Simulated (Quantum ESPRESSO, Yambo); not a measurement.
# A GW chain in Yambo: CdCl2 (1T monolayer), part 2 of 2

Wanted: ground state, empty states, screening and self-energy for CdCl2 (1T monolayer).

Quantum ESPRESSO 7.5 and Yambo 5.3.0; PBE and many-body steps on it, plane waves. Known limits of the many-body steps: not at the basis limit; d shell near the gap, gap tends to lie low; no spin-orbit coupling.

So far. Step 3 (Bands along the symmetry lines): The gap is 3.904 eV, as in the run before at this level. Step 4 (Empty states on the mesh, 6×6×1 mesh, 173 bands): On this mesh the gap is 3.904 eV.

## 5. Conversion and set-up

This step: Yambo 5.3.0; conversion and set-up on PBE, plane waves, norm-conserving pseudopotentials.

The states are converted to the many-body program's format and the q mesh is built.

Run with:

```bash
$ (cd o/x.save; p2y > p2y.log; mv SAVE ../..); yambo > setup.log
```

The log of the run:

```text
 Yambo, version 5.3.0

 [02] CORE Variables Setup
 =========================

  [02.01] Unit cells
  ==================

  Cell kind             :  HCP
  Atoms in the cell     :  Cd  Cl
  number of Cd atoms    :  1
  number of Cl atoms    :  2

  List of atomic masses
  Mass of Cd    :  112.4100
  Mass of Cl    :  35.45000

  List of atomic coordinates    : [cc]
  Cd1       :   0.00000   0.00000  14.17295  order 1
  Cl1       : -0.36893E-09   4.2600       16.888      order 2
  Cl2       :   3.68928   2.13001  11.45819  order 3

  Alat factors          :   7.37856   6.39002  28.34589 [a.u.]
  Direct lattice volume :   1336.48    [a.u.]
  Direct lattice vectors:  A[ 1 ]  A[ 2 ]  A[ 3 ]
   A[ 1 ]:  1.000000 -0.000000  0.000000  [iru]
   7.378558 -0.000000  0.000000  [cc]
   A[ 2 ]: -0.500000  1.000000  0.000000  [iru]
  -3.689279  6.390019  0.000000  [cc]
   A[ 3 ]:  0.000000  0.000000  1.000000  [iru]
    0.00000   0.00000  28.34589  [cc]

  Recip. lattice volume :  0.185599 [a.u.]
  Recip. lattice vectors:  B[ 1 ]  B[ 2 ]  B[ 3 ]
   B[ 1 ]:  1.000000  0.500000  0.000000  [iku]
   0.851547  0.491641 -0.000000  [cc]
   B[ 2 ]:  0.000000  1.000000  0.000000  [iku]
   0.000000  0.983281 -0.000000  [cc]
   B[ 3 ]:  0.000000  0.000000  1.000000  [iku]
  -0.000000 -0.000000  0.221661  [cc]

  [02.02] Symmetries
  ==================

  Inversion symmetry    : yes
  Spatial inversion     : yes
  Inversion index       :   7
  K-space Time-reversal : no
  Magnetic symmetries   : no
  Group table correct   : yes
  Symmetries units      :  [cc]

   [S  1]:   1.0000       0.0000       0.0000     -0.14851E-16   1.0000       0.0000       0.0000       0.0000       1.0000
   [S  2]:   1.0000       0.0000       0.0000     -0.14851E-16  -1.0000       0.0000       0.0000       0.0000      -1.0000
   [S  3]: -0.500000  0.866025  0.000000 -0.866025 -0.500000  0.000000  0.000000  0.000000  1.000000
[...]
[S 11]:  0.500000  0.866025  0.000000  0.866025 -0.500000  0.000000  0.000000  0.000000  1.000000
   [S 12]:  0.500000 -0.866025  0.000000 -0.866025 -0.500000  0.000000  0.000000  0.000000  1.000000

  [02.03] Reciprocal space
  ========================

  nG shells         :   7195
  nG charge         :  164551
  nG WFs            :  24229
  nC WFs            :  20610
  G-vecs. in first 80 shells:  [ Number ]
     1    3    5    7    9   15   27   39   41
    53   65   67   79   81   93   99  111  123
   125  137  149  161  167  179  181  193  205
[...]
809   811   823   835   841   853   877   889
  ...
  Shell energy in first 80 shells:  [ mHa ]
[...]
4268.35      4350.79      4375.36      4390.37      4422.85      4449.06      4571.89      4587.72      4635.22
    4743.86      4815.10      4906.27      4956.23      4964.96      4987.89      5235.20      5298.52      5373.86
[...]
K/Q-points units:
  rlu = crystal or reduced units; cc = cartesian coordinates; iku = interal k-units

  K [1]          [rlu]:  0.000000  0.000000  0.000000
         WF components:  20595
  K [2]          [rlu]:  0.000000  0.166667  0.000000
         WF components:  20610
  K [3]          [rlu]:  0.000000  0.333333  0.000000
         WF components:  20584
  K [4]          [rlu]:  0.000000 -0.500000  0.000000
         WF components:  20568
  K [5]          [rlu]:  0.166667  0.166667  0.000000
         WF components:  20559
  K [6]          [rlu]:  0.166667  0.333333  0.000000
         WF components:  20539
  K [7]          [rlu]:  0.333333  0.333333  0.000000
         WF components:  20568

  [02.05] Energies & Occupations
  ==============================

  [X] === General ===
  [X] Electronic Temperature                        :  0.000000  0.000000 [eV K]
  [X] Bosonic    Temperature                        :  0.000000  0.000000 [eV K]
  [X] Finite Temperature mode                       : no
  [X] El. density                                   :  0.17168E+24 [cm-3]
  [X] Fermi Level                                   : -3.589773 [eV]

  [X] === Gaps and Widths ===
  [X] Conduction Band Min                           :  3.903520 [eV]
  [X] Valence Band Max                              :  0.000000 [eV]
  [X] Filled Bands                                  :  17
  [X] Empty Bands                                   :   18  173
  [X] Direct Gap                                    :  3.903520 [eV]
  [X] Direct Gap localized at k                     :  1
  [X] Indirect Gap                                  :  3.903520 [eV]
  [X] Indirect Gap between kpts                     :  1  1
  [X] Last valence band width                       :  0.215208 [eV]
  [X] 1st conduction band width                     :  1.400681 [eV]

  E @ K [1]:  [eV]
  -100.0658  -61.1461  -61.1372  -61.1372  -13.3705  -12.8557   -6.3315   -6.3315
[...]
occ @ K [1]
[...]
E @ K [2]:  [eV]
[...]
occ @ K [2]
[...]
E @ K [3]:  [eV]
[...]
occ @ K [3]
[...]
E @ K [4]:  [eV]
[...]
occ @ K [4]
[...]
E @ K [5]:  [eV]
[...]
occ @ K [5]
[...]
E @ K [6]:  [eV]
[...]
occ @ K [6]
[...]
E @ K [7]:  [eV]
[...]
occ @ K [7]
[...]
0.000000  0.000000  0.000000  0.000000  0.000000  0.000000  0.000000  0.000000
   0.000000  0.000000  0.000000  0.000000  0.000000  0.000000  0.000000  0.000000

 [03] Transferred momenta grid and indexing
 ==========================================

 IBZ Q-points                                      :   7
 BZ  Q-points                                      :   36

 K/Q-points units:
 rlu = crystal or reduced units; cc = cartesian coordinates; iku = interal k-units

 Q [1]          [rlu]:  0.000000  0.000000  0.000000
 Q [2]          [rlu]: -0.28580E-17  0.16667       0.0000
 Q [3]          [rlu]: -0.57161E-17  0.33333       0.0000
 Q [4]          [rlu]:  0.85741E-17 -0.50000       0.0000
 Q [5]          [rlu]:  0.166667  0.166667  0.000000
 Q [6]          [rlu]:  0.166667  0.333333  0.000000
 Q [7]          [rlu]:  0.333333  0.333333  0.000000

  [03.01] X indexes
  =================

   [03.01.01] Sigma indexes
   ========================

 [06] Game Over & Game summary
```

## 6. Screening and self-energy, 6×6×1 mesh, 173 bands, screening to 142.9 eV

G0W0 replaces the xc potential by the self-energy, built once from these orbitals. Only a window of levels is corrected, while the sums run over the empty bands that the input names.

This step: G0W0 on PBE, plane waves, norm-conserving pseudopotentials.

Contents of gw1.in:

```
HF_and_locXC
gw0
dyson
ppa
em1d
rim_cut
rim_w
RandQpts= 3000000
RandGvec= 100 RL
CUTGeo= "slab z"
RandGvecW= 9 RL
EXXRLvcs= 94 Ry
VXCRLvcs= 376 Ry
Chimod= "HARTREE"
% BndsRnXp
 1 | 173 |
%
NGsBlkXp= 10.5 Ry
% LongDrXp
 1 | 1 | 0 |
%
% GbndRnge
 1 | 173 |
%
DysSolver= "n"
ExtendOut
PPAPntXp= 27.21138 eV
% QPkrange
 1 | 1 | 16 | 19 |
%
```

Run with:

```bash
$ OMP_NUM_THREADS=1 mpirun -n 4 yambo -F gw1.in -J gw1 -C gw1 > gw1.log
```

The log of the run:

```text
 Yambo, version 5.3.0

 [02] CORE Variables Setup
 =========================

  [... cell, symmetries and grids as in the set-up ...]

  [02.05] Energies & Occupations
  ==============================

  [X] === General ===
  [X] Electronic Temperature                        :  0.000000  0.000000 [eV K]
  [X] Bosonic    Temperature                        :  0.000000  0.000000 [eV K]
  [X] Finite Temperature mode                       : no
  [X] El. density                                   :  0.17168E+24 [cm-3]
  [X] Fermi Level                                   : -3.589773 [eV]

  [X] === Gaps and Widths ===
  [X] Conduction Band Min                           :  3.903520 [eV]
  [X] Valence Band Max                              :  0.000000 [eV]
  [X] Filled Bands                                  :  17
  [X] Empty Bands                                   :   18  173
  [X] Direct Gap                                    :  3.903520 [eV]
  [X] Direct Gap localized at k                     :  1
  [X] Indirect Gap                                  :  3.903520 [eV]
  [X] Indirect Gap between kpts                     :  1  1
  [X] Last valence band width                       :  0.215208 [eV]
  [X] 1st conduction band width                     :  1.400681 [eV]

 [03] Transferred momenta grid and indexing
 ==========================================

 IBZ Q-points                                      :   7
 BZ  Q-points                                      :   36

 K/Q-points units:
 rlu = crystal or reduced units; cc = cartesian coordinates; iku = interal k-units

 Q [1]          [rlu]:  0.000000  0.000000  0.000000
 Q [2]          [rlu]: -0.28580E-17  0.16667       0.0000
 Q [3]          [rlu]: -0.57161E-17  0.33333       0.0000
 Q [4]          [rlu]:  0.85741E-17 -0.50000       0.0000
 Q [5]          [rlu]:  0.166667  0.166667  0.000000
 Q [6]          [rlu]:  0.166667  0.333333  0.000000
 Q [7]          [rlu]:  0.333333  0.333333  0.000000

 [04] Coloumb potential Random Integration (RIM)
 ===============================================

 Performing RIM of v_slab

  [04.01] RIM initialization
  ==========================

  * Diagonal components only detected *

  8 x (sBL volume)        :  0.041244 [a.u.]
  sBZ random points       :  3000000
  Points outside the sBZ  :  24000829
  RL volume               :  0.185599 [a.u.]
  Integrated volume       :  0.185593 [a.u.]

  [04.02] RIM integrals
  =====================

  Gamma point sphere radius             :  0.038480 [a.u.]
  Points outside the sphere             :  2398884
  [Int_sBZ(q=0) 1/q^2]*(Vol_sBZ)^(-1/3) =:  7.481119
                                 should be <:  7.795600

  Summary of Coulomb integrals for non-metallic bands |Q|[au] RIM/Bare

  Q [1] 0.100000E-4 0.959659 * Q [2] 0.163880 0.993965
  Q [5] 0.283849 1.023605 * Q [3] 0.327760 1.022740
  Q [6] 0.433586 1.017396 * Q [4] 0.491641 1.014567
  Q [7] 0.567698 1.011260
  Non-periodic chartesian directions : none
  Optical renormalization            :  28.34589 [au]
  Polarizability dimension           : length

 [05] Coloumb potential CutOffslab
 =================================

 Cut directionsZ
 Slab Cutoff:Z
 Symmetry test passed : yes

 [06] Dipoles
 ============

  [06.01] Setup: observables and procedures
  =========================================

  [WARNING] [x,Vnl] slows the Dipoles computation. To neglect it rename the ns.kb_pp file

 [07] Dynamic Dielectric Matrix (PPA)
 ====================================

 [WR./gw1//ndb.pp]---------------------------------------------------------------
  Brillouin Zone Q/K grids (IBZ/BZ)                :    7   36    7   36
  RL vectors                                       :  24237 [WF]
  Coulomb cutoff potential                         : slab z
  Electronic Temperature                           :  0.000000 [K]
  Bosonic    Temperature                           :  0.000000 [K]
  PPA    diel. fun.  energies                      : Perdew, Burke & Ernzerhof(X)+Perdew, Burke & Ernzerhof(C)
  wavefunctions                                    : Perdew, Burke & Ernzerhof(X)+Perdew, Burke & Ernzerhof(C)
  Global Gauge                                     : length
  X matrix size                                    :   761
  X band range                                     :    1  173
  X e/h energy range                               : -1.000000 -1.000000 [eV]
  X Time ordering                                  : R
  X Hxc Kernel                                     : HARTREE
  X Drude frequency                                :  0.000000  0.000000
  X poles                                          :  100.0000 [o/o]
  RL vectors in the sum                            :  24237
  [r,Vnl] included                                 : yes
  Field direction                                  :  0.707107E-5  0.707107E-5   0.00000
  BZ energy Double Grid                            : no
  BZ energy DbGd points                            : 0
  BZ Q point size factor                           : -1.000000
  X Optical Averaged directions                    : none

 [08] Local Exchange-Correlation + Non-Local Fock
 ================================================

 [VXC] Plane waves :  164551
 [EXS] Plane waves :  20607

 QP @ state[ 1 ] K range:  1  1
 QP @ state[ 1 ] b range:  16  19

 [xc] Functional : Perdew, Burke & Ernzerhof(X)+Perdew, Burke & Ernzerhof(C)
 [xc] LIBXC used to calculate xc functional
  PP Number of Atomic Species                      :  2
  NLCC RL compoments                               :  164551
  PP Number of Atomic Species                      :  2
  NLCC RL compoments                               :  164551

 [xc] E_xc :  -21.15712 [Ha]
      E_xc :  -42.31423 [Ry]

  Local XC kind (lXC) : Perdew, Burke & Ernzerhof(X)+Perdew, Burke & Ernzerhof(C)
  Non-Local XC kind (nlXC) : Hartree-Fock

  Corrections @ K [1] :  [eV]
 <16|nlXC|16> = -20.33691 -0.97429E-18 <16|lXC|16> = -16.08503 -0.37763E-15
 <17|nlXC|17> = -20.33691  0.78135E-18 <17|lXC|17> = -16.08503  0.37763E-15
 <18|nlXC|18> = -7.471632  0.30986E-18 <18|lXC|18> = -11.55470 -0.94408E-16
 <19|nlXC|19> = -4.500520  0.18179E-18 <19|lXC|19> = -8.551716  0.20781E-28

 [09] Dyson equation: Newton solver
 ==================================

  [09.01] RIM-W interpolation
  ===========================

  [WARNING] RIM-W works only for 2D semiconductors with slab cutoff
  Found compatible q grid: 2D
  q_min[ 1 ]:  0.16667      0.40597E-12   0.0000     [rlu]
   0.166667  0.083333  0.000000 [iku]
  q_min[ 2 ]:  0.28580E-17  0.16667       0.0000     [rlu]
   0.28580E-17  0.16667       0.0000     [iku]
  G-vectors :   9
  G-vectors loaded:   61
  Number of interpolated frequencies:  2

  Evaluating coefficients q = 0
  Evaluating coefficients q = 0

  [09.02] RIM-W integrals
  =======================

  8 x (sBL volume)        :  0.041244 [a.u.]
  sBZ random points       :  3000000
  Points outside the sBZ  :  24000829
  RL volume               :  0.185599 [a.u.]
  Integrated volume       :  0.185593 [a.u.]

  [09.03] RIM integrals
  =====================

  Comparison between head Wc = W - v averages: < Wc > [au] RIM-W/RIM

   < -Wc [Q = 1] > 0.151384E-1 0.882159E-5 * < -Wc [Q = 2] > 0.003610 0.003483
   < -Wc [Q = 3] > 0.749956E-3 0.738724E-3 * < -Wc [Q = 4] > 0.269502E-3 0.266981E-3
   < -Wc [Q = 5] > 0.001064 0.001046 * < -Wc [Q = 6] > 0.375652E-3 0.372259E-3
   < -Wc [Q = 7] > 0.187576E-3 0.186716E-3

  Comparison between head Wc = W - v averages: < Wc > [au] RIM-W/RIM

   < -Wc [G = 1,G`=0] > 0.151384E-1 0.882159E-5 * < -Wc [G = 2,G`=0] >-0.001323 0.000000
   < -Wc [G = 3,G`=0] >-0.001323 0.000000 * < -Wc [G = 4,G`=0] > 0.206735E-4  0.00000
   < -Wc [G = 5,G`=0] > 0.206766E-4  0.00000 * < -Wc [G = 6,G`=0] > 0.777959E-4  0.00000
   < -Wc [G = 7,G`=0] > 0.777943E-4  0.00000 * < -Wc [G = 8,G`=0] >-0.192690E-4  0.00000
   < -Wc [G = 9,G`=0] >-0.192693E-4  0.00000

 [10] G0W0 (W PPA)
 =================

 [  GW  ] Bands range     :    1  173
 [GW/PPA] G damping       :  0.100000 [eV]

 QP @ state[ 1 ] K range:  1  1
 QP @ state[ 1 ] b range:  16  19

  Sc/G bands                                       :    1  173
  Sc/G damping                                     :  0.100000 ev
  Sc bands terminator                              : no
  Sx RL components                                 :  20607

  QP @ state[ 1 ] K range                          :  1  1
  QP @ state[ 1 ] b range                          :  16  19
  GF energies kind                                 : Perdew, Burke & Ernzerhof(X)+Perdew, Burke & Ernzerhof(C)
  GF WF`s kind                                     : Perdew, Burke & Ernzerhof(X)+Perdew, Burke & Ernzerhof(C)
  Xs energies kind                                 : Perdew, Burke & Ernzerhof(X)+Perdew, Burke & Ernzerhof(C)
  Xs WF`s kind                                     : Perdew, Burke & Ernzerhof(X)+Perdew, Burke & Ernzerhof(C)

 [14] Game Over & Game summary
```

This step gave:

| Item | Value |
| --- | --- |
| G0W0 gap on the points computed | 6.711 eV |
| starting gap on the mesh | 3.904 eV |
| k of the valence top | 0, 0, 0 |
| k of the conduction bottom | 0, 0, 0 |
| least direct G0W0 gap on the computed points | 6.711 eV |
| Z at the valence top | 0.8031 |
| Z at the conduction bottom | 0.8463 |

The gap on the mesh goes from 3.90 eV to 6.71 eV, a correction of +2.81 eV.

Limits: finite bands, cutoff and mesh; d shell near the gap, gap tends to lie low; no spin-orbit coupling. v1 is the top filled band, c1 the lowest empty one. Levels before and after the correction, in eV, zero at the valence-band top of each column:

```tsv
	conduction bottom	valence top
Kohn-Sham	3.90	0.00
G0W0	6.71	0.00
```

```tsv
	level	energy (eV)
Kohn-Sham	Γ v2-v1	0.000
Kohn-Sham	Γ c1	3.904
Kohn-Sham	Γ c2	6.252
G0W0	Γ v2-v1	-0.001
G0W0	Γ c1	6.711
G0W0	Γ c2	8.849
```

## 7. Where the time went

Times are wall times on the hardware named with each run, good to a factor of about two.

```tsv
step	time	memory (GiB)
ground state	32 s	0.73
bands along the symmetry lines	22 s	0.57
empty states on the mesh	91 s	1.5
```

## 8. Summary of results

```
PBE gap              : 3.90 eV, direct
G0W0 gap on the mesh : 6.71 eV
GW settings          : 6×6×1 mesh, 173 bands, screening to 142.9 eV, Godby-Needs plasmon pole
known limits         : not at the basis limit; d shell near the gap, gap tends to lie low; no spin-orbit coupling
```

In words: G0W0 moves the gap on the mesh from 3.90 eV to 6.71 eV (+2.81 eV), with Z of 0.80 and 0.85 at the edges. Only 1 of the mesh's irreducible points was corrected, so a valley elsewhere could overtake. The dearest step here is «screening and self-energy». Bands and cutoff are finite, so the gap is not at the basis limit. The miss can reach some tenths of an eV and take either sign; the mesh is an error of its own. In the G0W0 run levels were corrected at 1 k point alone, so a gap called «on the mesh» is the least over those, and an edge elsewhere would be missed. A d shell, filled or nearly so, lies near the gap. One-shot GW converges very slowly in bands there, not always from below, and on a semilocal start the gap tends to come out low; starts rich in exact exchange can overshoot instead. The many-body steps are scalar-relativistic: spin-orbit coupling is not in them.

[Paths, hosts, dates, memory and timing lines, banners, echoed tables and standing remarks are left out of the program output.]

[Logs are printed without paths, hosts, clocks, repeated set-up lines and the standing remarks that a program may print on its own settings, such as how far it seeks lower states.]

[Runs of the session that timed out or met a known fault of the program may be left out.]

[Hosts, paths, dates, database ids (printed as entryN), source tags and the programs' standing remarks are cut or masked in the printed files.]
